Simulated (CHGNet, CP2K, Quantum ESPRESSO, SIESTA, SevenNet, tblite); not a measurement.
**A vacancy of Hf in twisted h-BP/Hf2CO2 MXene bilayer, 38.21° (49 atoms): do the methods agree on the site?**

Aim: compare the energies of a vacancy of Hf at unlike sites of twisted h-BP/Hf2CO2 MXene bilayer, 38.21° (49 atoms), with plane waves as the reference.

The results are calculated values.

### 1. The cell

The cell holds 49 atoms (7 B, 7 P, 7 C, 14 Hf and 14 O), with edges of 8.57, 8.57 and 19.75 Å. Recipe: h-BP (a = 3.21 Å) under Hf2CO2 MXene (a = 3.27 Å), bilayer, commensurate cell of 7 unit cells a layer, twist 38.21 deg, both strained to the mean lattice constant; facing planes 3.17 Å apart; 12 Å of vacuum; layers as built, displaced by a Gaussian of 0.01 Å. Then the atoms were relaxed with SevenNet 0 in the fixed cell. Regions: layer 1, 14 atoms; layer 2, 35 atoms.

### 2. The reference input

Quantum ESPRESSO 7.5: Kohn-Sham DFT, PBE+D3(BJ), SSSP efficiency 1.3.0 pseudopotentials, plane waves. Its input, pw.in, for the unchanged cell:

```
&control
  calculation = 'scf'
  pseudo_dir = './pseudo'
  outdir = './tmp'
  disk_io = 'none'
  tprnfor = .true.
/
&system
  ibrav = 0
  nat = 49
  ntyp = 5
  ecutwfc = 60
  ecutrho = 480
  nosym = .true.
  occupations = 'smearing'
  smearing = 'fd'
  degauss = 0.003675
  vdw_corr = 'dft-d3'
  dftd3_version = 4
  dftd3_threebody = .false.
/
&electrons
  conv_thr = 2.4e-07
  electron_maxstep = 100
  mixing_beta = 0.2
  mixing_mode = 'local-TF'
  diagonalization = 'david'
/
ATOMIC_SPECIES
B 10.810 B.upf
P 30.974 P.upf
C 12.011 C.upf
Hf 178.490 Hf.upf
O 15.999 O.upf
CELL_PARAMETERS angstrom
8.57220 0.00000 0.00000
-4.28610 7.42374 0.00000
0.00000 0.00000 19.75000
ATOMIC_POSITIONS crystal
B 0.19051 0.23989 0.27374
P 0.24217 0.04910 0.25900
B 0.33311 0.66659 0.29154
P 0.37798 0.47100 0.30046
[... 43 atom lines left out ...]
O 0.95215 0.76151 0.70744
O 0.90454 0.52330 0.47030
K_POINTS gamma
```

```console
$ OMP_NUM_THREADS=1 pw.x -in pw.in > output.txt
```

Elapsed: 16 min, on 1 MPI rank of Arm Neoverse V1, shared host; peak memory 3.4 GiB.

It converged with an r.m.s. force component of 0.32 eV/Å.

### 3. The levels

The levels share the cells and solve them as single points, though not every level runs every cell. CPU time is summed over a level's finished runs, on a host shared with the other runs, so it is rough; the force column is the median over cells of the r.m.s. difference of force components from the reference.

```
                       level                      basis or training data  k-points  runs finished  CPU time  peak memory (GiB)  force difference (meV/Å)
              QE, PBE+D3(BJ)     plane waves, SSSP efficiency, 60/480 Ry         Γ         4 of 4    55 min                3.4                 reference
CP2K double zeta, PBE+D3(BJ)  DZVP-MOLOPT-SR, GTH-PBE potentials, 600 Ry         Γ         3 of 3         -                  -                       150
             tblite GFN1-xTB  tight binding with its own dispersion term         Γ         3 of 3         -                  -                       369
                CHGNet 0.3.0          trained on PBE(+U) plane-wave data         -         4 of 4         -                  -                       732
                  SevenNet 0          trained on PBE(+U) plane-wave data         -         4 of 4         -                  -                       517
```

The reference's own r.m.s. force component runs from 322 to 587 meV/Å over these cells. SevenNet 0 relaxed the atoms, so in the cells that it relaxed its own forces are small, and its entry isn't an independent test there.

### 4. The sites

Each changed cell was relaxed with SevenNet 0 before the single points. Neighbours are the site's nearest atoms before the change.

| site | nearest atoms | their mean distance (Å) | atoms within 6 Å | largest move on relaxing (Å) | longest force left in the reference (eV/Å) |
| --- | --- | --- | --- | --- | --- |
| Hf17 | C3O3 | 2.21 | 62 | 0.34 | 1.63 |
| Hf42 | C3O3 | 2.22 | 64 | 0.36 | 1.69 |
| Hf46 | C3O3 | 2.21 | 55 | 0.34 | 2.02 |

### 5. Site energies

All changed cells hold the same atoms, so within one level their energies compare with no chemical potential. Energies in eV, less that of Hf17, the reference's cheapest site; the last column is the largest deviation from the reference once each row's mean is taken off.

| level | Hf17 | Hf42 | Hf46 | cheapest | largest deviation |
| --- | --- | --- | --- | --- | --- |
| QE, PBE+D3(BJ) | 0.00 | 0.06 | 0.20 | Hf17 | - |
| CP2K double zeta, PBE+D3(BJ) | 0.00 | 0.05 | 0.20 | Hf17 | 0.01 |
| tblite GFN1-xTB | 0.00 | -0.07 | 0.10 | Hf42 | 0.08 |
| CHGNet 0.3.0 | 0.00 | -0.04 | -0.17 | Hf46 | 0.22 |
| SevenNet 0 | 0.00 | -0.07 | 0.04 | Hf42 | 0.09 |

### 6. Outcome

In the reference the cheapest site is Hf17 (C3O3) and the dearest Hf46 (C3O3), 0.20 eV higher. 1 of the 4 other levels picks the same cheapest site; tblite GFN1-xTB picks Hf42, CHGNet 0.3.0 picks Hf46 and SevenNet 0 picks Hf42. The two cheapest sites lie only 0.057 eV apart in the reference, so their order is fragile.

CP2K double zeta, PBE+D3(BJ) follows the reference most closely (0.01 eV at worst) and CHGNet 0.3.0 least (0.22 eV). The other programs at PBE+D3(BJ) deviate by 0.01 eV at most, the learned potentials by 0.09 to 0.22 eV. The reference's gap of 1.88 eV in the unchanged cell becomes 0.36 eV (Hf17), 0.36 eV (Hf42) and 0.51 eV (Hf46).

**Limits.** The geometries are those of SevenNet 0; forces of up to 2.0 eV/Å remain in the reference, so relaxing in DFT would lower the energies, by amounts that can differ from site to site and can change the order. For SevenNet 0 alone these are relaxed energies. Defects interact with their periodic images. Only 3 of the 14 Hf sites are compared. Learned potentials don't solve for electrons, so the charge or spin state of a defect can't be set in them. The reference samples only Γ, in a cell whose shortest periodic width is 7 Å. Spin–orbit coupling is left out, which matters for the levels of the heavy elements. The reference isn't exact: its cutoffs and mesh weren't converged further here, and in our tests on small cells the SSSP efficiency potentials stood apart from two norm-conserving sets for C–F bonds most, for P–O and Y–O bonds less. The learned potentials mimic data converged in k, so the sampling error of the reference's coarse mesh counts against them here, while programs on the same mesh share it. SevenNet 0 has no dispersion term, so gaps between layers after its relaxation can differ from those built and from the real ones. The slab repeats along its normal with no dipole correction. Where levels are smeared, the DFT runs use Fermi–Dirac occupations at 580 K (0.05 eV), and energies are free energies.

[Logs are printed without paths, hosts, clocks, repeated set-up lines and the standing remarks that a program may print on its own settings, such as how far it seeks lower states.]

[Hosts, paths, dates, database ids (printed as entryN), source tags and the programs' standing remarks are cut or masked in the printed files.]
